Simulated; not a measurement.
**The stack of 1T-PtSe2 under 1T-ZrS2, shifted by a third of the diagonal between two gates**

How do the bands of the stack of 1T-PtSe2 under 1T-ZrS2, shifted by a third of the diagonal follow a displacement field between two gates?

Calculated with an electronic-structure code; plane-wave DFT, PBE-D3(BJ), built-in PAW, in the first sound run; inputs show where later runs differ.

## 1. Starting point

The cell holds 6 atoms: 2 Se, 1 Pt, 2 S and 1 Zr. Its edges and angles: a = 3.715 Å, b = 3.715 Å, c = 26.469 Å, α = 90.0°, β = 90.0°, γ = 120.0°. Regions: layer 1: 1T-PtSe2, 3 atoms (2 Se and 1 Pt); layer 2: 1T-ZrS2, 3 atoms (2 S and 1 Zr). Vacuum lies along c.

## 2. Relaxing the slab

The starting cell is a guess, so the in-plane lattice and the atoms are relaxed first, with the slab cut off from its images along the normal. The program lengthens the vector along the normal by itself, so c and the volume that it reports differ from the typed ones.

The input, input.yaml:

```yaml
crystal:
  lattice:
    - [3.715, 0.0, 0.0]
    - [-1.8575, 3.2172843751, 0.0]
    - [0.0, 0.0, 26.4685219257]
  atoms:
    - { symbol: Se, position: [0.6666666667, 0.3333333333, 0.3400265427] }
    - { symbol: Pt, position: [0.0, 0.0, 0.3828645561] }
    - { symbol: Se, position: [0.3333333333, 0.6666666667, 0.4257025695] }
    - { symbol: S, position: [0.0, 0.0, 0.5409337868] }
    - { symbol: Zr, position: [0.3333333333, 0.6666666667, 0.6004536221] }
    - { symbol: S, position: [0.6666666667, 0.3333333333, 0.6599734573] }
  periodic: [true, true, false]
kpoints:
  mp_grid: { grid: [12, 12, 1] }
hamiltonian:
  xc: pbe
  dispersion: d3bj
scf:
  occupations: { method: fermi_dirac, width: 0.05 }
  convergence: { dr2_threshold: 1.0e-09 }
relax:
  f_tol: 0.004
  max_steps: 90
  cell: {}
output:
  write_potential: true
  write_density: true
  volumetric_format: npy
```

Launch:

```bash
$ dft run input.yaml --threads 4 --pin off --max-ram 6144MiB --backend cpu --events-out ev --progress --plain --runs-dir out
```

Numbers of over 12 decimals in the logs are rounded to 6 here.

The log of the run:

```text
Warning: crystal.periodic: the lattice vector that does not repeat stood 0.000° off the slab's normal, 26.469 Å along it as the deck builds it. The run solves the slab on a vector along the normal, 40.737 Å long, with every atom where it was (on the deck's vector they left 18.00 Å outside them, and the widest stretch free of ions among them is 3.05 Å). A fractional position that the run reports is one of the run's ce [...]
Warning: relax.cell: scf.convergence.dr2_threshold = 1e-9 eV is looser than the 1.7590855932e-10 eV advised for a relaxation that steers and ends on the stress (1e-10 eV for each atom of the cell: 6, times the square of relax.cell.stress_2d_tol = 0.05 N/m over 18.5 Å (the atoms' height at the walk's start and 5 Å past either face), 2.707e-2 GPa, over a crystal's default 0.05). What an SCF threshold leaves in a stress goes as its square root, and in the free energy as the threshold itself, and one threshold admits the most on a small cell: [figures from the program's tests cut] Set scf.convergence.dr2_threshold to 1.7590855932e-10 eV or tighter. [rest of the remark cut]
crystal.periodic: the lattice vector that does not repeat stood 0.000° off the slab's normal, 26.469 Å along it as the deck builds it. The run solves the slab on a vector along the normal, 40.737 Å long, with every atom where it was (on the deck's vector they left 18.00 Å outside them, and the widest stretch free of ions among them is 3.05 Å). A fractional position that the run reports is one of the run's cell, which [...]
Engine: dft, aarch64-unknown-linux-gnu
Pseudopotentials: kind: paw
Pseudopotential: Se, paw, valence charge 16, recommended cutoff 420 eV (normal), Se.paw
Pseudopotential: Pt, paw, valence charge 18, recommended cutoff 420 eV (normal), Pt.paw
Pseudopotential: S, paw, valence charge 6, recommended cutoff 420 eV (normal), S.paw
Pseudopotential: Zr, paw, valence charge 12, recommended cutoff 420 eV (normal), Zr.paw
Functional definition: PBE
  parameter kappa = 0.804
  parameter beta = 0.066725
  exchange = pbe_x(kappa = kappa, mu = beta*pi^2/3)
  correlation = pbe_c(beta = beta)
Crystal: 6 atoms, lattice volume = 486.898 Å³
Basis set: ecut = 420 eV, 9581 PW (Γ), exchange–correlation on 50×50×576 points (8 copies of the dense FFT grid, shifted against one another)
Bands: 45, of which v1, the nominal top of the filled ones, is band 37 counted from 1 (36 counted from 0)
Symmetry: 6 space group operations
Space group: P3m1 (ITA 156), of the structure as read, at distance tolerance 7.9e-5 Å
k-points: 19 of 144 (time reversal used)
Non-local potential: Se, projectors of the file, l = 0: 2, l = 1: 2, l = 2: 3, l = 3: 1
Non-local potential: Pt, projectors of the file, l = 0: 3, l = 1: 2, l = 2: 2, l = 3: 1
Non-local potential: S, projectors of the file, l = 0: 2, l = 1: 2, l = 2: 2
Non-local potential: Zr, projectors of the file, l = 0: 3, l = 1: 2, l = 2: 2, l = 3: 2
PAW form: soft (Blöchl's): semilocal exchange-correlation on the pseudo side does not see the compensation charge
PAW one-centre angular grid: Se, 590 points (default); XC on 64 Gauss nodes
PAW one-centre angular grid: Pt, 590 points (default); XC on 64 Gauss nodes
PAW one-centre angular grid: S, 110 points (default); XC on 64 Gauss nodes
PAW one-centre angular grid: Zr, 590 points (default); XC on 64 Gauss nodes
Initial density: superposition of atomic densities (neutral atoms: chi_scale 0, normalization atom), corrected by the library's trained network
Initial wavefunctions: pseudopotential atomic-orbital guess
Functional: x = pbe(κ = 0.804, μ = 0.219515), c = pbe(β = 0.066725)
SCF iter   1: F=—  HF=-29456.250018 eV  |F-HF|=—  |Δ(HF+E_count)|=         —  Δρ=1.53e-3  dr2=1.35e-1  ethr=1.77e-3  ⟨swp⟩=14.7  Hψ=5352  notcnv=0
preconditioner: auto → Resta (q_TF=auto, 1.993 Å⁻¹)  ε∞=2.6  [insulator: Δε(μ)=0.805 eV  Ē_g=8.313 eV  σ=0.050 eV  W_gap=1.00  n_scr=54 (ndim 8)  ℏωp=10.4 eV  f_vac=0.708  D(μ)=0.00/eV (n_scr^D=0)  ε∞_Penn≈2.6  vacuum switching on, ρ_ref=5.0e-3 e/Å³]
SCF iter   2: F=—  HF=-29456.244822 eV  |F-HF|=—  |Δ(HF+E_count)|=   5.20e-3  Δρ=1.87e-3  dr2=2.83e-1  ethr=1.82e-4  ⟨swp⟩=3.8  Hψ=1914  notcnv=0  defer=29
preconditioner: auto → LDOS  [metal: Δε(μ)=0.055 eV  Ē_g=8.137 eV  σ=0.050 eV  W_gap=0.25  n_scr=54 (ndim 8)  ℏωp=10.4 eV  f_vac=0.708  D(μ)=1.35/eV (n_scr^D=8)  β→1.0]
SCF iter   3: F=—  HF=-29456.230662 eV  |F-HF|=—  |Δ(HF+E_count)|=   1.42e-2  Δρ=7.10e-4  dr2=1.21e-2  ethr=1.82e-4  ⟨swp⟩=2.3  Hψ=1095  notcnv=0  defer=29
SCF iter   4: F=—  HF=-29456.230563 eV  |F-HF|=—  |Δ(HF+E_count)|=   9.92e-5  Δρ=6.17e-4  dr2=1.23e-2  ethr=1.64e-5  ⟨swp⟩=3.0  Hψ=1731  notcnv=0  defer=30
SCF iter   5: F=—  HF=-29456.229270 eV  |F-HF|=—  |Δ(HF+E_count)|=   1.29e-3  Δρ=1.86e-4  dr2=1.44e-3  ethr=1.64e-5  ⟨swp⟩=2.5  Hψ=1224  notcnv=0  defer=30
SCF iter   6: F=—  HF=-29456.229161 eV  |F-HF|=—  |Δ(HF+E_count)|=   1.08e-4  Δρ=8.79e-5  dr2=1.43e-4  ethr=1.95e-6  ⟨swp⟩=2.8  Hψ=1305  notcnv=0  defer=30
SCF iter   7: F=—  HF=-29456.229152 eV  |F-HF|=—  |Δ(HF+E_count)|=   9.42e-6  Δρ=3.50e-5  dr2=3.66e-5  ethr=1.94e-7  ⟨swp⟩=2.9  Hψ=1309  notcnv=0  defer=30
SCF iter   8: F=—  HF=-29456.229117 eV  |F-HF|=—  |Δ(HF+E_count)|=   3.46e-5  Δρ=1.36e-5  dr2=1.14e-6  ethr=4.94e-8  ⟨swp⟩=2.7  Hψ=1227  notcnv=0  defer=30
SCF iter   9: F=—  HF=-29456.229314 eV  |F-HF|=—  |Δ(HF+E_count)|=   1.97e-4  Δρ=5.59e-6  dr2=2.55e-7  ethr=1.55e-9  ⟨swp⟩=3.3  Hψ=1897  notcnv=0  defer=30
SCF iter  10: F=—  HF=-29456.229314 eV  |F-HF|=—  |Δ(HF+E_count)|=   2.03e-7  Δρ=2.01e-6  dr2=3.88e-8  ethr=3.45e-10  ⟨swp⟩=3.1  Hψ=1468  notcnv=0  defer=30
SCF iter  11: F=—  HF=-29456.229314 eV  |F-HF|=—  |Δ(HF+E_count)|=   3.90e-8  Δρ=1.24e-6  dr2=1.42e-8  ethr=5.24e-11  ⟨swp⟩=2.9  Hψ=1456  notcnv=0  defer=30
SCF iter  12: F=-29456.229314 eV  HF=-29456.229314 eV  |F-HF|=4.84e-9  |Δ(HF+E_count)|=   1.78e-9  Δρ=4.38e-7  dr2=8.64e-10  ethr=1.35e-12  ⟨swp⟩=10.2  Hψ=6907  notcnv=0
SCF 1 converged in 12 iterations: F = -29456.229314 eV  dr2 = 8.64e-10
  greatest PAW one-centre occupation: 1.000 electrons in one spin orbital (limit 2), on the Pt atom at site 1 (counted from 0), in its partial waves of l = 0
relax step   1: F+E_penalty+E_count = -29456.22931444 eV  Δ(F+E_penalty+E_count) = +0.000e0 eV  max|allowed force component| = 2.463e0 eV/Å  Δτ_max = 0.0000 Å  P = +2.771 N/m  Ω = 486.898 Å³  fix = [c, alpha, beta]  reactions: c +0.000 N/m  (12 SCF iters, accepted)
Crystal: 6 atoms, lattice volume = 485.843 Å³
[...]
SCF iter   9: F=—  HF=-29456.871611 eV  |F-HF|=—  |Δ(HF+E_count)|=   1.94e-4  Δρ=4.61e-6  dr2=1.43e-7  ethr=1.48e-9  ⟨swp⟩=2.9  Hψ=1578  notcnv=0  defer=33
SCF iter  10: F=—  HF=-29456.871611 eV  |F-HF|=—  |Δ(HF+E_count)|=   6.78e-8  Δρ=1.75e-6  dr2=7.15e-8  ethr=1.93e-10  ⟨swp⟩=2.9  Hψ=1537  notcnv=0  defer=33
SCF iter  11: F=—  HF=-29456.871611 eV  |F-HF|=—  |Δ(HF+E_count)|=   1.72e-8  Δρ=6.65e-7  dr2=5.98e-9  ethr=9.66e-11  ⟨swp⟩=2.1  Hψ=1061  notcnv=0  defer=33
SCF iter  12: F=—  HF=-29456.871611 eV  |F-HF|=—  |Δ(HF+E_count)|=   5.36e-9  Δρ=2.22e-7  dr2=1.59e-9  ethr=8.09e-12  ⟨swp⟩=2.8  Hψ=1385  notcnv=0  defer=33
SCF iter  13: F=-29456.871611 eV  HF=-29456.871611 eV  |F-HF|=8.00e-11  |Δ(HF+E_count)|=   1.35e-9  Δρ=1.81e-7  dr2=5.14e-10  ethr=1.35e-12  ⟨swp⟩=10.5  Hψ=5852  notcnv=0
SCF 3 converged in 13 iterations: F = -29456.871611 eV  dr2 = 5.14e-10
relax step   3: F+E_penalty+E_count = -29456.87161149 eV  Δ(F+E_penalty+E_count) = +1.339e-2 eV  max|allowed force component| = 3.383e-1 eV/Å  Δτ_max = 0.1997 Å  P = -0.032 N/m  Ω = 474.741 Å³  energy of the carried Pulay correction = +4.936e-4 eV  fix = [c, alpha, beta]  (13 SCF iters, rejected (line search))
[...]
relax step   4: F+E_penalty+E_count = -29456.90208467 eV  Δ(F+E_penalty+E_count) = -1.708e-2 eV  max|allowed force component| = 5.464e-2 eV/Å  Δτ_max = 0.0404 Å  P = -0.378 N/m  Ω = 478.025 Å³  energy of the carried Pulay correction = +3.591e-4 eV  fix = [c, alpha, beta]  reactions: c -0.000 N/m  (15 SCF iters, accepted)
[...]
relax step   5: F+E_penalty+E_count = -29456.90287985 eV  Δ(F+E_penalty+E_count) = -7.952e-4 eV  max|allowed force component| = 1.201e-2 eV/Å  Δτ_max = 0.0123 Å  P = +0.060 N/m  Ω = 476.793 Å³  energy of the carried Pulay correction = +4.094e-4 eV  fix = [c, alpha, beta]  reactions: c +0.000 N/m  (11 SCF iters, accepted)
[...]
relax step   6: F+E_penalty+E_count = -29456.90301199 eV  Δ(F+E_penalty+E_count) = -1.321e-4 eV  max|allowed force component| = 7.205e-3 eV/Å  Δτ_max = 0.0115 Å  P = +0.021 N/m  Ω = 477.112 Å³  energy of the carried Pulay correction = +3.964e-4 eV  fix = [c, alpha, beta]  reactions: c +0.000 N/m  (10 SCF iters, accepted)
[...]
relax step   7: F+E_penalty+E_count = -29456.90301450 eV  Δ(F+E_penalty+E_count) = -2.510e-6 eV  max|allowed force component| = 3.415e-3 eV/Å  Δτ_max = 0.0020 Å  P = +0.001 N/m  Ω = 477.186 Å³  energy of the carried Pulay correction = +3.933e-4 eV  fix = [c, alpha, beta]  reactions: c +0.000 N/m  (9 SCF iters, accepted)
Initial wavefunctions: pseudopotential atomic-orbital guess (no wavefunctions were taken with the density)
iter 1 solved again at ethr=8.11e-8 eV; its pass at ethr=3.10e-3 eV (dr2=6.00e-5 eV) is discarded
SCF iter   1: F=—  HF=-29456.902428 eV  |F-HF|=—  |Δ(HF+E_count)|=         —  Δρ=1.49e-5  dr2=1.66e-7  ethr=8.11e-8  ⟨swp⟩=6.2  Hψ=9092  notcnv=0
SCF iter   2: F=—  HF=-29456.902630 eV  |F-HF|=—  |Δ(HF+E_count)|=   2.02e-4  Δρ=7.37e-6  dr2=3.86e-8  ethr=2.25e-10  ⟨swp⟩=3.9  Hψ=2316  notcnv=0
SCF iter   3: F=—  HF=-29456.902630 eV  |F-HF|=—  |Δ(HF+E_count)|=   4.14e-8  Δρ=1.36e-6  dr2=1.49e-8  ethr=5.21e-11  ⟨swp⟩=2.8  Hψ=1636  notcnv=0
SCF iter   4: F=—  HF=-29456.902630 eV  |F-HF|=—  |Δ(HF+E_count)|=   2.05e-9  Δρ=8.57e-7  dr2=2.43e-8  ethr=2.01e-11  ⟨swp⟩=2.9  Hψ=1412  notcnv=0
SCF iter   5: F=—  HF=-29456.902630 eV  |F-HF|=—  |Δ(HF+E_count)|=   1.29e-9  Δρ=3.99e-7  dr2=3.73e-9  ethr=2.01e-11  ⟨swp⟩=1.5  Hψ=916  notcnv=0
SCF iter   6: F=-29456.902630 eV  HF=-29456.902630 eV  |F-HF|=4.73e-10  |Δ(HF+E_count)|=  1.16e-10  Δρ=1.50e-7  dr2=1.78e-10  ethr=1.35e-12  ⟨swp⟩=13.2  Hψ=6596  notcnv=0
SCF 8 converged in 6 iterations: F = -29456.902630 eV  dr2 = 1.78e-10
relax step   8: F+E_penalty+E_count = -29456.90263012 eV  Δ(F+E_penalty+E_count) = +3.844e-4 eV  max|allowed force component| = 3.418e-3 eV/Å  Δτ_max = 0.0000 Å  P = +0.000 N/m  Ω = 477.186 Å³  fix = [c, alpha, beta]  reactions: c +0.000 N/m  stress off target by 2.80e-4 N/m on what of the cell is left free  SCF on the basis re-selected at this cell (its energy is not comparable with the rows above)  (6 SCF iters)
basis re-selected at this cell: Δ(F+E_penalty+E_count) = +3.844e-4 eV, ΔP = -0.001 N/m vs the last step (what re-selecting the basis moved, of the pressure what is left beyond the Pulay correction that the steps carried, after the strain that the cell walked since its last selection, with what the two solves' SCF thresholds leave and, on support functions, any second-order correction that the steps lacked; it is no m [...]
WARN: The output density's exchange-correlation potential varies sharply where the density is thin. Do not read a vacuum level from v_tot or v_xc, or from such a field of the output density. On a cell that repeats whose density bears no net charge and no dipole along the vacuum's axis use v_es (v_loc + v_h of the components); under efield.dipole_correction with no amplitude use v_es + v_field, which holds any externa [...]
SCF converged after 6 iterations
Free energy (F): -29456.902630 eV
Harris-Foulkes:  -29456.902630 eV  (|F-HF|=4.73e-10)
Internal energy: -29456.901720 eV  (E = F + TS)
E sigma→0 (E₀):  -29456.902175 eV
Entropy (-TS):   -0.000910 eV (-0.152 meV/atom)
Fermi energy:    -5.388821 eV
--- Per-component energies (eV) ---
  E_band       = -2336.001613
  E_kinetic    = 1420.773847
  E_local      = -300722.980783  (includes V_loc(G=0)·N_el)
  E_nonlocal   = -856.359775
  E_hartree    = 149315.402895
  E_xc         = -827.079468
  E_vxc        = -866.165273  (∫ρ·V_xc dr)
  E_paw        = -17431.483452  (= ΣΔE_a)
  E_vpaw       = 57.924508  (= ΣTr[D̂ρ^β])
  E_aug_tail   = -0.000940  (compensation charges beyond the density's cutoff)
  E_ewald      = 139646.804409
  E_disp       = -1.978454  (pairwise vdW)
  E_smearing   = -0.000910  (= −TS)
  E_closure    = -0.000000  (closes the sum)
  Σ components = -29456.902630   (vs F -29456.902630, Δ=0.00e0)
--- Forces (eV/Å), atoms counted from 1 ---
  atom   1  Se    -0.00000000     0.00000000    -0.00189574
  atom   2  Pt     0.00000000    -0.00000000     0.00341772
  atom   3  Se    -0.00000000    -0.00000000    -0.00165290
  atom   4  S      0.00000000     0.00000000     0.00089894
  atom   5  Zr     0.00000000     0.00000000    -0.00184265
  atom   6  S      0.00000000    -0.00000000     0.00107258
  max |Σ_I F_I| component: 2.05e-6 eV/Å
--- 2D stress c σ (N/m, compression-positive) ---
        0.000280      -0.000000       0.000000
       -0.000000       0.000280       0.000000
        0.000000       0.000000       0.000000
  P = ½ c Tr σ = 0.0003 N/m
--- Band table (eV; the first three rows and the last of 19) ---
  k-point 0: bands = [... 33 lower, -6.4257, -6.0229, -5.6904, -5.6904, -4.6998, -4.6998, -3.7173, -2.7350, ... 4 higher]
  k-point 1: bands = [... 33 lower, -6.6230, -6.0295, -5.6849, -5.6507, -4.6259, -4.4570, -3.6237, -3.2200, ... 4 higher]
  k-point 2: bands = [... 33 lower, -6.9335, -6.0057, -5.7521, -5.7104, -4.6722, -4.0495, -3.9801, -3.3166, ... 4 higher]
  k-point 18: bands = [... 33 lower, -7.9353, -7.7877, -6.7023, -6.6524, -4.0920, -4.0062, -3.8509, -3.2194, ... 4 higher]
  the weakly bound empty levels are not read free of the cell's end (no_gap_told)
--- Relaxed structure (7 steps of the walk, 6 accepted, 1 SCFs on fresh bases) ---
  F+E_penalty+E_count = -29456.90263012 eV   max|allowed force component| = 3.418e-3 eV/Å   (the final SCF, on the basis selected at the relaxed cell)
  cell:  # Å, volume = 477.1864 Å³
    - [3.677765, 0.0, 0]
    - [-1.838882, 3.185038, 0]
    - [0, 0, 40.737044]
  atoms:
    - { symbol: Se, position: [0.666667, 0.333333, 0.216558] }
    - { symbol: Pt, position: [1.1819350173118096e-18, 0, 0.249491] }
    - { symbol: Se, position: [0.333333, 0.666667, 0.282258] }
    - { symbol: S, position: [4.1956037815997344e-18, 0, 0.354052] }
    - { symbol: Zr, position: [0.333333, 0.666667, 0.389452] }
    - { symbol: S, position: [0.666667, 0.333333, 0.424895] }
```

Elapsed: 2.1 min, on 4 threads of Arm Neoverse V2, shared host; peak memory 1.1 GiB; 7.5 min of CPU time.

Step by step:

```
step  energy less that of the first step (eV)  largest force component (eV/Å)  volume (Å³)
   1                                   0.0000                          2.4631       486.90
   2                                  -0.6557                          0.2440       485.84
   3                                  -0.6423                          0.3383       474.74
   4                                  -0.6728                          0.0546       478.02
   5                                  -0.6736                          0.0120       476.79
   6                                  -0.6737                          0.0072       477.11
   7                                  -0.6737                          0.0034       477.19
  8*                                  -0.6733                          0.0034       477.19
```

Relaxation steps marked * repeat the geometry before them on a plane-wave basis chosen anew for their cell, so energy and pressure can jump there. Relaxation step 3 was tried and not accepted.

Forces are held to the 6 operations that the run works with; a distortion that breaks them can't arise in this run.

```
cell as run  before  after  change
      a (Å)   3.715  3.678  -1.0 %
      b (Å)   3.715  3.678  -1.0 %
```

The atoms that moved most (Å, along periodic axes as changes of fractional coordinates times the final cell, across vacuum about the mean position):

```
atom     dx     dy      dz  length
 Se3  0.000  0.000   0.231   0.231
 Se1  0.000  0.000  -0.178   0.178
  S6  0.000  0.000  -0.160   0.160
  S4  0.000  0.000   0.105   0.105
 Pt2  0.000  0.000   0.030   0.030
 Zr5  0.000  0.000  -0.028   0.028
```

Final coordinates:

```xyz
6
Lattice="3.6778 0.0000 0.0000 -1.8389 3.1850 0.0000 0.0000 0.0000 40.7370" Properties=species:S:1:pos:R:3
Se    1.8389    1.0617    8.8219
Pt    0.0000    0.0000   10.1635
Se    0.0000    2.1234   11.4984
S     0.0000    0.0000   14.4230
Zr    0.0000    2.1234   15.8651
S     1.8389    1.0617   17.3090
```

This step gave:

```
energy at zero smearing : -29456.9022 eV
```

The lattice constant a goes from 3.715 to 3.678 Å.

(Continued in part 2 of 3.)

[Logs are printed without paths, hosts, clocks, repeated set-up lines and the standing remarks that a program may print on its own settings, such as how far it seeks lower states.]

[Hosts, paths, dates, database ids (printed as entryN), source tags and the programs' standing remarks are cut or masked in the printed files.]

[Maps of the electrostatic potential energy from the program leave out the sawtooth potential of an applied field or a dipole correction, so their vacuum need not be flat; planar profiles and work functions include it.]
